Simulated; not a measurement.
**CH and Li on Al(100), hollow start, 2x2 cell: photoemission fingerprints**

Aim: how the adsorbate changes the work function, the valence spectrum and the core levels in CH and Li on Al(100), hollow start, 2x2 cell.

Program: an electronic-structure code. Level of theory: DFT, PBE, plane-wave PAW, default files, scalar-relativistic. Results are calculated unless marked as measured.

This is a report of a sequence of runs, with most program output left out.

### 1. Set-up

The cell holds 5 atoms: 5 Al. Cell: a = 2.857 Å, b = 2.857 Å, c = 23.080 Å, α = 90.0°, β = 90.0°, γ = 90.0°. It derives from Al. Vacuum lies along c.

Structure file:

```cif
data_structure
_symmetry_space_group_name_H-M 'P 1'
_symmetry_Int_Tables_number 1
_cell_length_a 2.8567
_cell_length_b 2.8567
_cell_length_c 23.0800
_cell_angle_alpha 90.000
_cell_angle_beta 90.000
_cell_angle_gamma 90.000
_cell_volume 188.35
loop_
_atom_site_label
_atom_site_type_symbol
_atom_site_fract_x
_atom_site_fract_y
_atom_site_fract_z
_atom_site_occupancy
Al1 Al 0.00000 0.00000 0.67504 1
Al2 Al 0.50000 0.50000 0.58752 1
Al3 Al 0.00000 0.00000 0.50000 1
Al4 Al 0.50000 0.50000 0.41248 1
Al5 Al 0.00000 0.00000 0.32496 1
```

### 2. The clean face

The clean face is the reference for what the added atoms change.

File input.yaml:

```yaml
crystal:
  lattice:
    - [2.856711396, 0.0, 0.0]
    - [0.0, 2.856711396, 0.0]
    - [0.0, 0.0, 23.08]
  atoms:
    - { symbol: Al, position: [0.0, 0.0, 0.675043328] }
    - { symbol: Al, position: [0.5, 0.5, 0.587521664] }
    - { symbol: Al, position: [0.0, 0.0, 0.5] }
    - { symbol: Al, position: [0.5, 0.5, 0.412478336] }
    - { symbol: Al, position: [0.0, 0.0, 0.324956672] }
kpoints:
  mp_grid: { grid: [14, 14, 1] }
scf:
  occupations: { method: fermi_dirac, width: 0.05 }
  n_extra_bands: 12
hamiltonian:
  xc: pbe
  pseudopotentials: { kind: paw }
output:
  forces: true
  write_potential: true
  volumetric_format: []
  dos:
    projected: true
    de: 0.05
    e_range: [-30, 12]
    method: { smearing: { sigma: 0.1, scheme: gaussian } }
efield:
  axis: 3
  dipole_correction: true
relax:
  f_tol: 0.03
  max_steps: 50
  constraints: [{ sites: [2, 3, 4] }]
```

On the command line:

```console
$ dft run input.yaml --threads 4 --pin off --max-ram 12288MiB --backend cpu --events-out ev --progress --plain --runs-dir out
```

The job ended after 4.3 s (4 threads of Intel Xeon Platinum 8488C (Sapphire Rapids), shared host; peak memory 0.6 GiB).

Step by step:

```csv
step,energy less that of the first step (eV),largest force component (eV/Å)
1,0.0000,0.0774
2,-0.0022,0.0218
```

Forces are held to the 8 operations that the run works with; a distortion that breaks them can't arise in this run.

The atoms that moved most (Å):

| atom | dx | dy | dz | length |
| --- | --- | --- | --- | --- |
| Al1 | 0.000 | 0.000 | 0.063 | 0.063 |
| Al2 | 0.000 | 0.000 | 0.029 | 0.029 |

Final coordinates:

```xyz
5
Lattice="2.8567 0.0000 0.0000 0.0000 2.8567 0.0000 0.0000 0.0000 23.0800" Properties=species:S:1:pos:R:3
Al    0.0000    0.0000   15.6435
Al    1.4284    1.4284   13.5886
Al    0.0000    0.0000   11.5400
Al    1.4284    1.4284    9.5200
Al    0.0000    0.0000    7.5000
```

Numbers from this step:

```
free energy                                    : -2686.5655 eV
energy at zero smearing                        : -2686.5530 eV
smearing term TS                               : 0.02504 eV
Fermi energy                                   : 1.122 eV
symmetry operations                            : 8
zero of energy                                 : Fermi level
share of occupied states in no projected shell : 0.015 of the occupied states in the window
DOS at the Fermi level                         : 3.269 states/eV/cell
work function, upper face                      : 4.274 eV
work function, lower face                      : 4.288 eV
```

The planar mean, electrostatic potential oscillates, so the rows of the table below give means over windows of 2.02 Å about each position, cut where the curve ends. Its maxima inside the range that stand out by 2 % of the span (Å: eV): 8.5: -2.07, 10.5: -2.07, 12.5: -1.86, 14.6: -1.86. Its minima: 7.5: -5.87, 9.5: -6.07, 11.5: -6.08, 13.6: -6.05, 15.6: -5.87.

From the Fermi level. Planar mean, electrostatic potential against z; means over each step:

z (Å), planar mean, electrostatic potential (eV) and a bar from the least value:
```
     1.01       4.29 ##############################
     3.03       4.29 ##############################
     5.05       4.03 #############################
     7.07      -3.08 #####
     9.09      -4.63 
    11.11      -4.64 
    13.13      -4.53 
    15.15      -4.38 #
    17.17       2.00 ######################
    19.19       4.26 ##############################
    21.21       4.27 ##############################
```

The spectra weight each projected shell by its atomic cross section (Dirac–Hartree–Slater) and angular factor, for linear light with the analyser at 0° from the polarisation. Broadening, on top of any smearing of the DOS itself: a Gaussian of 0.45 eV and a Lorentzian of 0.05 eV plus 0 times the binding energy (full widths), Fermi edge at 300 K. Each atom is damped by exp[−depth/(λ cos θ)], θ = 75° from the normal, λ from the universal curve. Curves are cut 10 eV under the photon energy, above any shell that the free atom's threshold puts out of reach, or at the lower edge of the window: 11.2 eV at 21.2 eV, 12.5 eV at 100 eV, 12.5 eV at 1486.7 eV and 12.5 eV at 5950 eV. Dipole terms alone, which is rough above 3 keV; no background, satellites or final-state effects.

How the area divides among the shells (%):

```csv
shell,21.2 eV,100 eV,1486.7 eV,5950 eV
Al 3s,82.3,46.2,87.4,97.3
Al 3p,17.7,53.8,12.6,2.7
```

Cross sections used, in Mb an electron:

```csv
shell,21.2 eV,100 eV,1486.7 eV,5950 eV
Al 3s,0.15,0.053,3.5e-4,1.0e-5
Al 3p,0.070,0.040,4.0e-5,3.1e-7
```

At the Fermi level the DOS is 3.27 states/eV a cell, and on the broadened curves Al 3p holds 72 % of the total there.

### 3. Relaxing the atoms

System of this step: LiAl20HC. The cell holds 23 atoms: 1 H, 1 Li, 1 C and 20 Al. Cell: a = 5.713 Å, b = 5.713 Å, c = 25.330 Å, α = 90.0°, β = 90.0°, γ = 90.0°. It derives from Al. How the cell was made: adsorbate; added: CH; second: Li; site: hollow; coverage 0.25 monolayer; cell: 2x2; on one face. Regions: ad, 3 atoms (1 H, 1 Li and 1 C); L1, 4 atoms (4 Al); L2, 4 atoms (4 Al); L3, 4 atoms (4 Al); rest, 8 atoms (8 Al). Vacuum lies along c.

Levels and vacuum steps follow bond lengths, so the atoms are relaxed first. 12 atoms are held to stand for the bulk. A dipole correction cancels the field between unlike faces.

File input.yaml:

```yaml
crystal:
  lattice:
    - [5.713422792, 0.0, 0.0]
    - [0.0, 5.713422792, 0.0]
    - [0.0, 0.0, 25.33]
  atoms:
    - { symbol: H, position: [0.253312986, 0.25, 0.703908409] }
    - { symbol: Li, position: [0.751309429, 0.5, 0.680221082] }
    - { symbol: C, position: [0.252734145, 0.25, 0.660481642] }
    - { symbol: Al, position: [0.0, 0.0, 0.615080932] }
    - { symbol: Al, position: [0.5, 0.0, 0.615080932] }
    - { symbol: Al, position: [0.0, 0.5, 0.615080932] }
    - { symbol: Al, position: [0.5, 0.5, 0.615080932] }
    - { symbol: Al, position: [0.25, 0.25, 0.535333597] }
    - { symbol: Al, position: [0.75, 0.25, 0.535333597] }
    - { symbol: Al, position: [0.25, 0.75, 0.535333597] }
    - { symbol: Al, position: [0.75, 0.75, 0.535333597] }
    - { symbol: Al, position: [0.0, 0.0, 0.455586261] }
    - { symbol: Al, position: [0.5, 0.0, 0.455586261] }
    - { symbol: Al, position: [0.0, 0.5, 0.455586261] }
    - { symbol: Al, position: [0.5, 0.5, 0.455586261] }
    - { symbol: Al, position: [0.25, 0.25, 0.375838926] }
    - { symbol: Al, position: [0.75, 0.25, 0.375838926] }
    - { symbol: Al, position: [0.25, 0.75, 0.375838926] }
    - { symbol: Al, position: [0.75, 0.75, 0.375838926] }
    - { symbol: Al, position: [0.0, 0.0, 0.296091591] }
    - { symbol: Al, position: [0.5, 0.0, 0.296091591] }
    - { symbol: Al, position: [0.0, 0.5, 0.296091591] }
    - { symbol: Al, position: [0.5, 0.5, 0.296091591] }
kpoints:
  mp_grid: { grid: [6, 6, 1] }
scf:
  occupations: { method: fermi_dirac, width: 0.05 }
  n_extra_bands: 17
hamiltonian:
  xc: pbe
  pseudopotentials: { kind: paw }
output:
  forces: true
  write_potential: true
  volumetric_format: []
efield:
  axis: 3
  dipole_correction: true
relax:
  f_tol: 0.03
  max_steps: 45
  constraints: [{ sites: [11, 12, 13, 14, 15, 16, 17, 18, 19, 20, 21, 22] }]
```

The job ended after 2.3 min (4 threads; peak memory 1.8 GiB).

Step by step:

| step | energy less that of the first step (eV) | largest force component (eV/Å) |
| --- | --- | --- |
| 1 | 0.0000 | 3.1015 |
| 2 | -0.8816 | 1.4023 |
| 3 | -1.1383 | 0.3479 |
| 4 | -1.2222 | 0.3381 |
| 5 | -1.3119 | 0.4238 |
| 6 | -1.4186 | 0.4437 |
| 7 | -1.5243 | 0.3808 |
| 8 | -1.6164 | 0.2559 |
| 9 | -1.6696 | 0.1248 |
| 10 | -1.6875 | 0.0729 |
| 11 | -1.6876 | 0.0351 |
| 12 | -1.6887 | 0.0044 |

The atoms that moved most (Å):

```csv
atom,dx,dy,dz,length
Li2,-0.007,1.427,0.243,1.447
C3,-0.016,-0.003,-0.252,0.252
H1,-0.019,-0.003,-0.243,0.244
Al6,0.024,-0.026,0.109,0.114
Al7,-0.024,-0.026,0.109,0.114
Al4,0.024,0.022,0.108,0.113
Al5,-0.024,0.022,0.108,0.112
Al8,0.000,0.000,-0.084,0.084
```

Numbers from this step:

* free energy: -11217.7548 eV
* energy at zero smearing: -11217.7145 eV
* smearing term TS: 0.08071 eV
* Fermi energy: 1.441 eV
* symmetry operations: 1
* work function, upper face: 2.369 eV
* work function, lower face: 4.306 eV

The relaxation ends 73 meV an atom lower, with a largest force component of 0.0044 eV/Å on the free atoms. For the work function, upper face, step 2 gave 4.27 eV; this run, with 23 atoms, gives 2.37 eV (-45 %).

### 4. Layer-resolved bands, DOS and potential

This is the main run. States are solved along the surface zone's path and weighed by where they lie along the normal, since photoemission sees the top layers. The cell holds 4 small cells, so the bands are unfolded.

File input.yaml:

```yaml
crystal:
  lattice:
    - [5.713422792, 0.0, 0.0]
    - [0.0, 5.713422792, 0.0]
    - [0.0, 0.0, 25.33]
  atoms:
    - { symbol: H, position: [0.2500039306, 0.2493933551, 0.6943114737] }
    - { symbol: Li, position: [0.7500078077, 0.7497020558, 0.689812759] }
    - { symbol: C, position: [0.2500127376, 0.2495099075, 0.6505387735] }
    - { symbol: Al, position: [0.0041375769, 0.0037877889, 0.6193382805] }
    - { symbol: Al, position: [0.4958771612, 0.0037852223, 0.6193378909] }
    - { symbol: Al, position: [0.0041807513, 0.4954792731, 0.6193661643] }
    - { symbol: Al, position: [0.4958342197, 0.4954825213, 0.6193657256] }
    - { symbol: Al, position: [0.250002692, 0.2499126578, 0.5320240465] }
    - { symbol: Al, position: [0.7500036363, 0.249940714, 0.5383628121] }
    - { symbol: Al, position: [0.2500011138, 0.749888713, 0.5383757183] }
    - { symbol: Al, position: [0.7500014218, 0.7499408388, 0.5342770258] }
    - { symbol: Al, position: [0.0, 0.0, 0.455586261] }
    - { symbol: Al, position: [0.5, 0.0, 0.455586261] }
    - { symbol: Al, position: [0.0, 0.5, 0.455586261] }
    - { symbol: Al, position: [0.5, 0.5, 0.455586261] }
    - { symbol: Al, position: [0.25, 0.25, 0.375838926] }
    - { symbol: Al, position: [0.75, 0.25, 0.375838926] }
    - { symbol: Al, position: [0.25, 0.75, 0.375838926] }
    - { symbol: Al, position: [0.75, 0.75, 0.375838926] }
    - { symbol: Al, position: [0.0, 0.0, 0.296091591] }
    - { symbol: Al, position: [0.5, 0.0, 0.296091591] }
    - { symbol: Al, position: [0.0, 0.5, 0.296091591] }
    - { symbol: Al, position: [0.5, 0.5, 0.296091591] }
kpoints:
  mp_grid: { grid: [8, 8, 1] }
scf:
  occupations: { method: fermi_dirac, width: 0.05 }
  n_extra_bands: 23
hamiltonian:
  xc: pbe
  pseudopotentials: { kind: paw }
output:
  forces: true
  write_potential: true
  volumetric_format: []
  efg: { contact_densities: true }
  dos:
    projected:
      site_lists:
        adsorbate: [0, 1, 2]
        layer_1: [3, 4, 5, 6]
        layer_2: [7, 8, 9, 10]
        layer_3: [11, 12, 13, 14]
        other_layers: [15, 16, 17, 18, 19, 20, 21, 22]
    de: 0.05
    e_range: [-30, 12]
    method: { smearing: { sigma: 0.15, scheme: gaussian } }
  eigenstates:
    kpoints:
      - [0.0, 0.0, 0.0]
      - [-0.07142857, -0.07142857, 0.0]
      - [-0.14285714, -0.14285714, 0.0]
      - [-0.21428571, -0.21428571, 0.0]
      - [-0.28571429, -0.28571429, 0.0]
      - [-0.35714286, -0.35714286, 0.0]
      # [... 24 more points ...]
      - [0.0, -0.2, 0.0]
      - [0.0, -0.1, 0.0]
    e_range: [-8.0, 4.0]
    unfold:
      supercell_matrix: [[2, 0, 0], [0, 2, 0], [0, 0, 1]]
      layers:
        axis: 3
        edges: [0.138176, 0.424792, 0.424892, 0.578755, 0.578855, 0.852225]
efield:
  axis: 3
  dipole_correction: true
```

Wall time 63 s (4 threads); peak memory 2.6 GiB; 4.1 min of CPU time.

This step gave:

- free energy: -11217.8101 eV
- energy at zero smearing: -11217.7747 eV
- smearing term TS: 0.07084 eV
- Fermi energy: 1.443 eV
- symmetry operations: 2
- share of occupied states in no projected shell: 0.0144 of the occupied states in the window
- DOS at the Fermi level: 8.437 states/eV/cell
- work function, upper face: 2.370 eV
- work function, lower face: 4.301 eV

A(k,E), total over k along the path and E. Zero: Fermi level.

Ten even steps from '_' (0.02 eV⁻¹) to '@' (4.68 eV⁻¹), each cell a mean:
```
--::==++::..::::--==++==--::::::++--::::::::....______....::**##..==--
%%**##++::::----++++--==..::::::..------....__::....::....::##--::==%%
..--..++::::..==--====--________..----::--::..__..::....----**++##--..
..--**::++::==--++====..----::::--==::::::__..__....::--::....++====..
++==**==--==--==----::::..........::--::..::__==::--::::____..@@++==++
##**++----++====..::____..::::......--..::..::..::::......::::..==**##
--==::++==++++::--__________________::..__..::..__..::..::::....@@**--
##%%++::**--::++::____________________::::::....::::..::......::--++##
**++++++------......__________________==--::::::..__::......::--::##**
##++====::==::......::______________::..::::::::..::....::::--__--==##
++--::====....__..__..::::::..::::::__..::--::..::..::::::--..--::--++
****++::::__....__..______......________--::..::..::::....__::::--==**
::::........__....__..________________....::--..--::::::::------==**::
__::::..__::______..__..__________......__--::::..::..::::::::==**..__
____::....__::______....::::::::::....__..__::--::....::--::====..____
____--::::__....______..__________________..++::--======::====--..____
______::__::__..::______________________..::__==::::..::--++==________
______::::....__..::__________________::::____++--==++++**==..________
________::....______::::________..::::..____::..++==++**--____________
________::::__::________::::::::::..______::__--++++::..______________
__________----__::..__________________..::__--::______________________
____________..::__::::______________::::__::....______________________
```
Columns: k along the path (Å⁻¹) from 0 to 3.75; rows upwards: E (eV) from -7.7 to 3.28.

A(k,E), top over k along the path and E. Zero: Fermi level.

Ten even steps from '_' (0.01 eV⁻¹) to '@' (0.98 eV⁻¹), each cell a mean:
```
--::==%%--::==--##++++++==::::::====--++**==--::______--::::##%%..++--
@@##@@==--==++==**##++==----==--::++****--::..----::::....::**--==++@@
::==..------::******%%##::::::::--++##==++==--....::::..----==**@@--::
::**##--++----==++##++--%%%%**####++--==--..--......::--::....++==##::
%%++**==----**::====####==--==--==****++::==..++----::::....::****==%%
**++==--::++::==..::....==++++++------..::..--::==::....::----..==++**
------**++--==----....::::....::....--......--......--::::::..::****--
@@%%##::==::--==--....____..__........------..::----..::::....--::++@@
++==----::++::::::--________..__....__----::..--....::::....::--::++++
====--++======::..::--....____..__..==::--::--::..::....::----..++====
%%====::--..::........------::::----..::..::::..--::::--::::..**--==%%
::**++--::........::..................__++::..::..::::....__--::::**::
==....::--::::--::..::______..__......::..--::..::......::++==::##--==
::::::--__::______....::....__....::::....----::......----::..##--::::
__::--..--..::____......--------::......::..::::::::::::--::**::..::__
::__--++--....::..........__..__....__..__::++::--====--::++======..::
......::__--..::::________..______..____..::..++::::..--++--::..__....
__......--..::__..::____....__......::--::..::++++##@@%%****--......__
..____::::::::..____----........::::::......==..**++++++--........__..
......__::--..==....__..--------::::______==..++====::..__________....
__________..==__==..__..____________....==__==..______________________
__________....--__--==____________..----__::__________________________
```
Columns: k along the path (Å⁻¹) from 0 to 3.75; rows upwards: E (eV) from -7.7 to 3.28.

A(k,E), middle over k along the path and E. Zero: Fermi level.

Ten even steps from '0' (0.00 eV⁻¹) to '9' (2.04 eV⁻¹), each cell a mean:
```
21232111234100004101010000000234032
64531222442300000211000100100152236
13151213232100000221110011001264521
12423232424000101321101000111014331
43543324231100000121010211110019324
55522343120001100021101111001221355
23232541400000000021011000111111952
57426315100000000001220111111101255
65552231110000000004211110110013186
85431420001000000011111101011120238
32144110000111111100221111112212223
75521001000000000000311201111012327
12111001100000000001012022221222271
02110100010100000110041211111223710
00111010001011211000001211112225200
00311001000000000000005133442244000
00010101100000000000010222112450000
00031010010000000001100522226400000
00002110001100000110002133673000000
00002101000011111000020166300000000
00000320200000000000201300000000000
00000011012000000011011100000000000
```
Columns: k along the path (Å⁻¹) from 0 to 3.75; rows upwards: E (eV) from -7.7 to 3.28.

A(k,E), bottom over k along the path and E. Zero: Fermi level.

Values in eV⁻¹, 12 rows by 16 columns, each cell a mean:
```
1.16 1.10 0.50 0.61 0.80 0.38 0.17 0.40 0.39 0.31 0.35 0.20 0.36 0.79 0.92 1.07
0.59 0.78 0.57 0.74 0.77 0.27 0.16 0.32 0.52 0.39 0.21 0.43 0.55 0.76 1.05 0.68
1.14 0.97 0.89 0.69 0.48 0.25 0.27 0.26 0.46 0.28 0.45 0.71 0.47 0.32 1.03 1.06
0.98 0.77 0.94 0.71 0.11 0.06 0.09 0.06 0.31 0.35 0.46 0.25 0.34 0.39 0.74 1.11
1.40 0.93 0.73 0.56 0.23 0.03 0.02 0.03 0.29 0.66 0.39 0.36 0.31 0.34 0.50 1.34
0.93 0.79 0.50 0.23 0.30 0.40 0.29 0.38 0.36 0.56 0.42 0.40 0.43 0.56 0.47 0.90
0.78 0.42 0.19 0.20 0.18 0.11 0.21 0.14 0.17 0.42 0.44 0.45 0.49 0.41 0.64 0.92
0.23 0.36 0.27 0.13 0.24 0.31 0.25 0.29 0.26 0.28 0.54 0.43 0.38 0.57 0.78 0.17
0.05 0.37 0.21 0.26 0.08 0.12 0.17 0.13 0.10 0.20 0.59 0.63 0.66 0.83 0.50 0.02
0.01 0.24 0.32 0.21 0.31 0.07 0.06 0.07 0.21 0.26 0.44 0.78 0.89 0.61 0.04 0.01
0.01 0.08 0.36 0.23 0.14 0.38 0.38 0.38 0.23 0.18 0.36 0.71 0.44 0.05 0.01 0.01
0.01 0.01 0.28 0.33 0.29 0.05 0.03 0.04 0.24 0.30 0.39 0.04 0.03 0.01 0.01 0.01
```
Columns: k along the path (Å⁻¹) from 0 to 3.75; rows upwards: E (eV) from -7.7 to 3.28.

(Continued in part 2 of 3.)

[Logs are printed without paths, hosts, clocks, repeated set-up lines and the standing remarks that a program may print on its own settings, such as how far it seeks lower states.]

[Hosts, paths, dates, database ids (printed as entryN), source tags and the programs' standing remarks are cut or masked in the printed files.]

[Maps of the electrostatic potential energy from the program leave out the sawtooth potential of an applied field or a dipole correction, so their vacuum need not be flat; work functions include it.]
